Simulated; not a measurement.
# Lattice dynamics of (ZnO)1(MgO)3 [0001] superlattice, started as wurtzite, part 2 of 3

How does (ZnO)1(MgO)3 [0001] superlattice, started as wurtzite vibrate, and is this structure a minimum?

DFT PBEsol, scalar-relativistic, plane waves, PAW.

So far. Step 4 (Relaxing to small forces for the phonons): The largest force component left is 0.56 meV/Å and the pressure is -0.001 GPa, within the tolerances set. The cell now holds 11.85 Å³/atom. The relaxed cell has a = 3.280, c = 10.179 Å (conventional setting).

The structure was built from a prototype and need not be the compound's stable phase.

**5. Modes at Γ**

The zone centre is the only wavevector solved here; it holds the modes that light can see, as far as symmetry allows. The response to a homogeneous field gives the Born charges and the dielectric tensor, and its change with displacement the Raman tensors.

File input.yaml:

```yaml
crystal:
  lattice:
    - [3.2799377103, 0.0, 0.0]
    - [-1.6399688551, 2.8405093799, 0.0]
    - [0.0, 0.0, 10.1792740411]
  atoms:
    - { symbol: Mg, position: [0.6666666667, 0.3333333333, 0.2447733053] }
    - { symbol: Mg, position: [0.3333333333, 0.6666666667, 0.4950016176] }
    - { symbol: Mg, position: [0.6666666667, 0.3333333333, 0.745719949] }
    - { symbol: O, position: [0.3333333333, 0.6666666667, 0.19354961] }
    - { symbol: O, position: [0.6666666667, 0.3333333333, 0.4401215238] }
    - { symbol: O, position: [0.3333333333, 0.6666666667, 0.6902205053] }
    - { symbol: O, position: [0.6666666667, 0.3333333333, 0.9417945904] }
    - { symbol: Zn, position: [0.3333333333, 0.6666666667, -0.0011811017] }
kpoints:
  mp_grid: { grid: [9, 9, 4] }
hamiltonian:
  xc: pbesol
scf:
  occupations: { method: fixed }
output:
  eigenvalues: true
phonons:
  method: dfpt
  dielectric: true
  rigid_motions: translations
  raman: true
```

Command:

```bash
$ dft run input.yaml --threads 8 --pin off --max-ram 14336MiB --backend cpu --events-out ev --progress --plain --runs-dir out
```

Numbers of over 12 decimals in the logs are rounded to 6 here.

What it wrote:

```text
[...]
Crystal: 8 atoms, lattice volume = 94.837 Å³
Basis set: ecut = 420 eV, 1907 PW (Γ), exchange–correlation on 48×48×144 points (8 copies of the dense FFT grid, shifted against one another)
Bands: 41, of which v1, the nominal top of the filled ones, is band 33 counted from 1 (32 counted from 0)
Symmetry: 6 space group operations
k-points: 95 of 324 (irreducible under 2 space group operations, time reversal used)
[...]
SCF iter   1: F=—  HF=-11269.110440 eV  |F-HF|=—  |Δ(HF+E_count)|=         —  Δρ=1.45e-2  dr2=1.75e-1  ethr=1.77e-3  ⟨swp⟩=5.0  Hψ=13973  notcnv=0  defer=537
[...]
SCF iter  12: F=-11269.061383 eV  HF=-11269.061383 eV  |F-HF|=0.00e0  |Δ(HF+E_count)|=  7.46e-11  Δρ=1.35e-7  dr2=1.78e-11  ethr=1.00e-12  ⟨swp⟩=11.5  Hψ=22527  notcnv=0
SCF 1 converged in 12 iterations: F = -11269.061383 eV  dr2 = 1.78e-11
[...]
NSCF: frozen V_eff on 4 k-points
DFPT response loops at Γ: preconditioner auto → Resta (q_TF=auto, 2.568 Å⁻¹)  ε∞=5.3 (no band partly filled); β = 1.00, the filter's whole step (`scf.mixing.beta` (0.50) is not read by the response loops at its default; to damp them type it under 1.00, their step now; it binds the ground state too); Broyden in place of MSR1
── the response to a field inside a basis, on 10×10×4 k-points: an SCF that follows is theirs, and a resumed run solves both again ──
Bands: 34, of which v1, the nominal top of the filled ones, is band 33 counted from 1 (32 counted from 0)
k-points: 110
[...]
Eigensolver: Dense (110 Hₖ)
SCF iter   1: F=—  HF=-11268.982846 eV  |F-HF|=—  |Δ(HF+E_count)|=         —  Δρ=5.39e-4  dr2=7.55e-5  ethr=1.00e-1
[...]
SCF iter   9: F=-11268.982854 eV  HF=-11268.982854 eV  |F-HF|=0.00e0  |Δ(HF+E_count)|=  1.00e-10  Δρ=1.55e-7  dr2=2.63e-11  ethr=1.00e-12
SCF 1 converged in 9 iterations: F = -11268.982854 eV  dr2 = 2.63e-11
[...]
SCF converged after 12 iterations
Free energy (F): -11269.061383 eV
[...]
Internal energy: -11269.061383 eV  (E = F + TS)
E sigma→0 (E₀):  -11269.061383 eV
Fermi energy:    5.805305 eV
[...]
--- Band table (eV; the first three rows and the last of 95) ---
  k-point 0: bands = [... 29 lower, 4.7832, 5.4832, 5.8053, 5.8053, 7.9512, 10.4068, 10.9321, 13.1385, ... 4 higher]
  k-point 1: bands = [... 29 lower, 4.7911, 5.2984, 5.8053, 5.8053, 8.1960, 9.8598, 11.4676, 12.9058, ... 4 higher]
  k-point 2: bands = [... 29 lower, 4.7978, 5.0794, 5.8052, 5.8052, 8.5339, 9.4012, 11.9281, 12.5697, ... 4 higher]
  k-point 94: bands = [... 29 lower, 4.2155, 4.5232, 4.7817, 5.0886, 11.8417, 12.3752, 13.2686, 13.3940, ... 4 higher]
--- Phonons (Γ-DFPT): 16 representative perturbations + reference, on 95 of 324 k-points (Σ response iterations 53) ---
  k mesh reduced under 2 symmetry operations, with k and −k counted as one. Each operation leaves every solved perturbation unchanged. A smaller set is not considered because the run solves the response to a homogeneous field
  ASR residual: 5.248e-5 → 0.000e0 eV/Å²; symmetrization residual: 9.929e-6 eV/Å²
  ASR residual per site (eV/Å²): 3.20e-5 3.52e-5 3.17e-5 4.81e-5 3.96e-5 5.25e-5 4.64e-5 4.39e-5
  Γ frequencies (cm⁻¹): 0.00 0.00 0.00 94.68 94.68 122.51 122.51 165.96 165.96 203.79 257.43 377.34 393.84 393.84 437.21 511.95 511.95 516.29 516.29 518.68 535.61 535.61 588.53 618.40
  ε∞ (high-frequency dielectric tensor):
        3.425733     0.000000     0.000000
       -0.000000     3.425733     0.000000
        0.000000     0.000000     3.415117
  ε⁰ (static dielectric tensor: ions relaxed, cell fixed):
        6.585026     0.000000     0.000000
        0.000000     6.585026    -0.000000
        0.000000    -0.000000     7.589693
  ε⁰ − ε∞ (ionic part):
        3.159293     0.000000     0.000000
        0.000000     3.159293    -0.000000
        0.000000    -0.000000     4.174576
  softest optical mode at Γ: 94.68 cm⁻¹; the repairs (sum rule, projections) moved no ω² at Γ by more than (2.22 cm⁻¹)²
  Born effective charges Z* (e; rows j = field, columns β = displacement):
    site 0:
         1.79935    0.00000    0.00000
         0.00000    1.79935    0.00000
         0.00000    0.00000    1.86557
    site 1:
         1.79714   -0.00000    0.00000
         0.00000    1.79714    0.00000
         0.00000    0.00000    2.04433
    site 2:
         1.79341    0.00000    0.00000
         0.00000    1.79341    0.00000
         0.00000    0.00000    2.05132
    site 3:
        -1.71358   -0.00000   -0.00000
         0.00000   -1.71358   -0.00000
        -0.00000   -0.00000   -1.99121
    site 4:
        -1.80181   -0.00000   -0.00000
        -0.00000   -1.80181   -0.00000
        -0.00000   -0.00000   -2.03285
    site 5:
        -1.80169   -0.00000   -0.00000
        -0.00000   -1.80169   -0.00000
        -0.00000   -0.00000   -2.02402
    site 6:
        -2.17003    0.00000   -0.00000
        -0.00000   -2.17003   -0.00000
        -0.00000   -0.00000   -1.66903
    site 7:
         2.09721    0.00000    0.00000
         0.00000    2.09721    0.00000
         0.00000    0.00000    1.75589
  Z* charge neutrality: 1.307e-2 e pre-enforcement
  solved inside a basis spanned on kpoints, on 10×10×4 k-points transformed towards the longest dipole: ε∞ is read to err by 1.4e-2, Z* by 1.6e-2 e (field_mesh: kpoints solves on kpoints); Z* is corrected for what the basis lacks
  Raman tensors (in the event stream and the table raman_tensors.tsv): an entry may err by 8.5e-2 Å², one of the second-order susceptibility by 3.2e-1 pm/V (basis, points and sum rule); their sum over the sites missed zero by 1.100e-3 Å² ahead of its enforcement
  optical modes at Γ without the LO–TO term, one row a degenerate level:
      ω (cm⁻¹)  modes    IR ((D/Å)²/amu)  static Raman (Å⁴/amu)  depolarisation
         94.68      2             0.0197                 0.2669           0.750
        122.51      2             0.0002                 0.1731           0.750
        165.96      2             0.0151                 0.2764           0.750
        203.79      1             0.0918                 0.4850           0.711
        257.43      1             0.0920                 0.0703           0.078
        377.34      1             5.2373                 4.2694           0.301
        393.84      2            17.7948                 3.8388           0.750
        437.21      1            26.7502                 9.2939           0.649
        511.95      2            10.7260                 7.9273           0.750
        516.29      2            18.9996                 6.5674           0.750
        518.68      1             0.1896                 4.3465           0.263
        535.61      2            14.7069                 6.8999           0.750
        588.53      1             1.5720                 3.9494           0.590
        618.40      1             0.0209                 4.3201           0.373
  optical modes at Γ + LO–TO along q̂ = [1.0000, 0.0000, 0.0000]:
      ω (cm⁻¹)  modes    IR ((D/Å)²/amu)  static Raman (Å⁴/amu)  depolarisation
         94.68      1             0.0099                 0.1334           0.750
         94.85      1             0.0026                 0.1597           0.750
        122.51      1             0.0001                 0.0866           0.750
        122.52      1             0.0000                 0.0891           0.750
        165.96      1             0.0076                 0.1382           0.750
        166.03      1             0.0018                 0.1605           0.750
        203.79      1             0.0918                 0.4850           0.711
        257.43      1             0.0920                 0.0703           0.078
        377.34      1             5.2373                 4.2694           0.301
        393.84      1             8.8974                 1.9194           0.750
        421.78      1             1.1762                 0.7394           0.750
        437.21      1            26.7502                 9.2939           0.649
        511.95      1             5.3630                 3.9637           0.750
        513.41      1             0.0067                 4.0699           0.750
        516.29      1             9.4998                 3.2837           0.750
        518.68      1             0.1896                 4.3465           0.263
        528.52      1             0.1127                 2.5265           0.750
        535.61      1             7.3535                 3.4500           0.750
        588.53      1             1.5720                 3.9494           0.590
        618.40      1             0.0209                 4.3201           0.373
        673.90      1            29.8312                 4.5505           0.750
  optical modes at Γ + LO–TO along q̂ = [0.0000, 1.0000, 0.0000]:
      ω (cm⁻¹)  modes    IR ((D/Å)²/amu)  static Raman (Å⁴/amu)  depolarisation
         94.68      1             0.0099                 0.1334           0.750
         94.85      1             0.0026                 0.1597           0.750
        122.51      1             0.0001                 0.0866           0.750
        122.52      1             0.0000                 0.0891           0.750
        165.96      1             0.0076                 0.1382           0.750
[...]
optical modes at Γ + LO–TO along q̂ = [0.0000, 0.0000, 1.0000]:
      ω (cm⁻¹)  modes    IR ((D/Å)²/amu)  static Raman (Å⁴/amu)  depolarisation
[...]
165.96      2             0.0151                 0.2764           0.750
        204.36      1             0.0137                 0.2470           0.725
        257.84      1             0.0110                 0.0414           0.071
        385.98      1             0.1702                 1.0933           0.008
        393.84      2            17.7948                 3.8388           0.750
        511.95      2            10.7260                 7.9273           0.750
        516.29      2            18.9996                 6.5674           0.750
        517.84      1             0.0904                 4.2980           0.186
        535.61      2            14.7069                 6.8999           0.750
        571.20      1             4.1339                 1.9181           0.265
        618.10      1             0.1489                 4.8104           0.405
        655.02      1            29.3856                 0.1579           0.002
```

Wall time 14 min (8 threads of Arm Neoverse N1, shared host); peak memory 3.8 GiB; 1.8 h of CPU time.

This step gave:

| Quantity | Value |
| --- | --- |
| sum-rule residual before enforcement | 5.25e-5 eV/Å² |
| miss of the charge sum rule | 0.01307 e |
| estimated error of the dielectric tensor | 0.01369 |
| estimated error of the Born charges | 0.01602 e |
| point group | 3m |
| highest optical mode at the zone centre (no LO-TO term) | 618.4 cm⁻¹ |
| lowest optical zone-centre mode | 94.68 cm⁻¹ |
| mean high-frequency dielectric constant | 3.422 |
| largest Born charge (third of the trace) | -2.003 e |
| mean static dielectric constant | 6.920 |
| top of the zone-centre spectrum with the field | 673.9 cm⁻¹ |

Without the LO-TO term. Patterns of degenerate modes are one choice out of their space. Modes at Γ, with each element's share of the kinetic energy:

```
mode  frequency (cm⁻¹)  symmetry  Mg %  O %  Zn %
   1               0.0  acoustic    36   32    32
   2               0.0  acoustic    36   32    32
   3               0.0  acoustic    36   32    32
   4              94.7         E    26   25    49
   5              94.7         E    26   25    49
   6             122.5         E    62   38     0
   7             122.5         E    62   38     0
   8             166.0         E    61   36     3
   9             166.0         E    61   36     3
  10             203.8        A1    27   23    50
  11             257.4        A1    64   36     0
  12             377.3        A1    54   32    14
  13             393.8         E     0   84    16
  14             393.8         E     0   84    16
  15             437.2        A1    54   46     0
  16             511.9         E    38   62     0
  17             511.9         E    38   62     0
  18             516.3         E    38   62     0
  19             516.3         E    38   62     0
  20             518.7        A1     2   98     0
  21             535.6         E    39   61     0
  22             535.6         E    39   61     0
  23             588.5        A1    29   68     3
  24             618.4        A1    35   65     0
```

Displacements in mode 5 (94.7 cm⁻¹), the largest set to 1:
```
Mg1  0.00 -0.43  0.00
Mg2 -0.01 -0.99  0.00
Mg3 -0.01 -0.54  0.00
O4   0.00 -0.38  0.00
O5  -0.01 -0.97  0.00
O6  -0.01 -0.57  0.00
O7   0.01  0.82  0.00
Zn8  0.01  1.00  0.00
```

Displacements in mode 8 (166.0 cm⁻¹), the largest set to 1:
```
Mg1  0.01 -0.67  0.00
Mg2 -0.01  1.00  0.00
Mg3  0.01 -0.67  0.00
O4   0.01 -0.67  0.00
O5  -0.01  0.95  0.00
O6   0.01 -0.61  0.00
O7   0.00  0.07  0.00
Zn8  0.00  0.19  0.00
```

Optical modes at the zone centre, without and with the macroscopic field of the longitudinal modes; each column is sorted by frequency, so a row need not hold one and the same mode. Modes with and without the field, by row:

```
rank among optical modes  no field (cm⁻¹)  q along (1, 0, 0) (cm⁻¹)  q along (0, 0, 1) (cm⁻¹)
                       1             94.7                      94.7                      94.7
                       2             94.7                      94.8                      94.7
                       3            122.5                     122.5                     122.5
                       4            122.5                     122.5                     122.5
                       5              166                       166                       166
                       6              166                       166                       166
                       7            203.8                     203.8                     204.4
                       8            257.4                     257.4                     257.8
                       9            377.3                     377.3                       386
                      10            393.8                     393.8                     393.8
                      11            393.8                     421.8                     393.8
                      12            437.2                     437.2                     511.9
                      13            511.9                     511.9                     511.9
                      14            511.9                     513.4                     516.3
                      15            516.3                     516.3                     516.3
                      16            516.3                     518.7                     517.8
                      17            518.7                     528.5                     535.6
                      18            535.6                     535.6                     535.6
                      19            535.6                     588.5                     571.2
                      20            588.5                     618.4                     618.1
                      21            618.4                     673.9                       655
```

Born charge (rows field, columns displacement) (e), principal values of the symmetric part by kind of site:

```
atom  atoms with these values    low  middle   high   mean
 Mg1                        1   1.80    1.80   1.87   1.82
 Mg2                        2   1.80    1.80   2.04   1.88
  O4                        1  -1.99   -1.71  -1.71  -1.81
  O5                        2  -2.03   -1.80  -1.80  -1.88
  O7                        1  -2.17   -2.17  -1.67  -2.00
 Zn8                        1   1.76    2.10   2.10   1.98
```

In full for O7:

```
-2.17  0.00  0.00
 0.00 -2.17  0.00
 0.00  0.00 -1.67
```

High-frequency dielectric tensor:

```
3.43 0.00 0.00
0.00 3.43 0.00
0.00 0.00 3.42
```

Static dielectric tensor (ions relaxed, fixed cell):

```
6.58 0.00 0.00
0.00 6.58 0.00
0.00 0.00 7.59
```

Transverse modes. Lines of the infrared spectrum (strongest = 100):

```
position (cm⁻¹)  label  relative intensity
             95      E                 0.1
            122      E                 0.0
            166      E                 0.1
            204     A1                 0.3
            257     A1                 0.3
            377     A1                  20
            394      E                  67
            437     A1                 100
            512      E                  40
            516      E                  71
            519     A1                 0.7
            536      E                  55
            588     A1                 5.9
            618     A1                 0.1
```

Activity x (w_L - w)^4 (n + 1)/w, 532 nm, 300 K; the tensors are static ones, while 532 nm light lies above the computed direct gap, where resonance would change the heights; modes without the macroscopic field alone. Raman lines, with heights relative to the strongest:

```
position (cm⁻¹)  label  relative intensity
             95      E                  34
            122      E                  14
            166      E                  13
            204     A1                  17
            257     A1                 1.6
            377     A1                  57
            394      E                  48
            437     A1                 100
            512      E                  69
            516      E                  56
            519     A1                  37
            536      E                  56
            588     A1                  28
            618     A1                  29
```

Static second-order susceptibility (pm/V), twice the coefficient d of second-harmonic generation. Second order susceptibility, by row:

```
field along    xx     yy      zz    yz    xz    xy
          x     0      0       0     0  4.46  3.17
          y  3.17  -3.17       0  4.46     0     0
          z  4.46   4.46  -10.27     0     0     0
```

Before it was imposed, the acoustic sum rule was missed by 5.2e-5 eV/Å² and the charge sum rule by 0.013 e. Small misses are needed for a sound result but don't prove that mesh and cutoff are converged. The lowest optical mode is real, 94.7 cm⁻¹.

**6. Another isotope, element Mg, natural mass 24.305 amu**

An isotope changes the mass and not the force constants, so no new electronic calculation is needed; the shifts show which modes move this element.

(Continued in part 3 of 3.)

[Logs are printed without paths, hosts, clocks, repeated set-up lines and the standing remarks that a program may print on its own settings, such as how far it seeks lower states.]

[Hosts, paths, dates, database ids (printed as entryN), source tags and the programs' standing remarks are cut or masked in the printed files.]
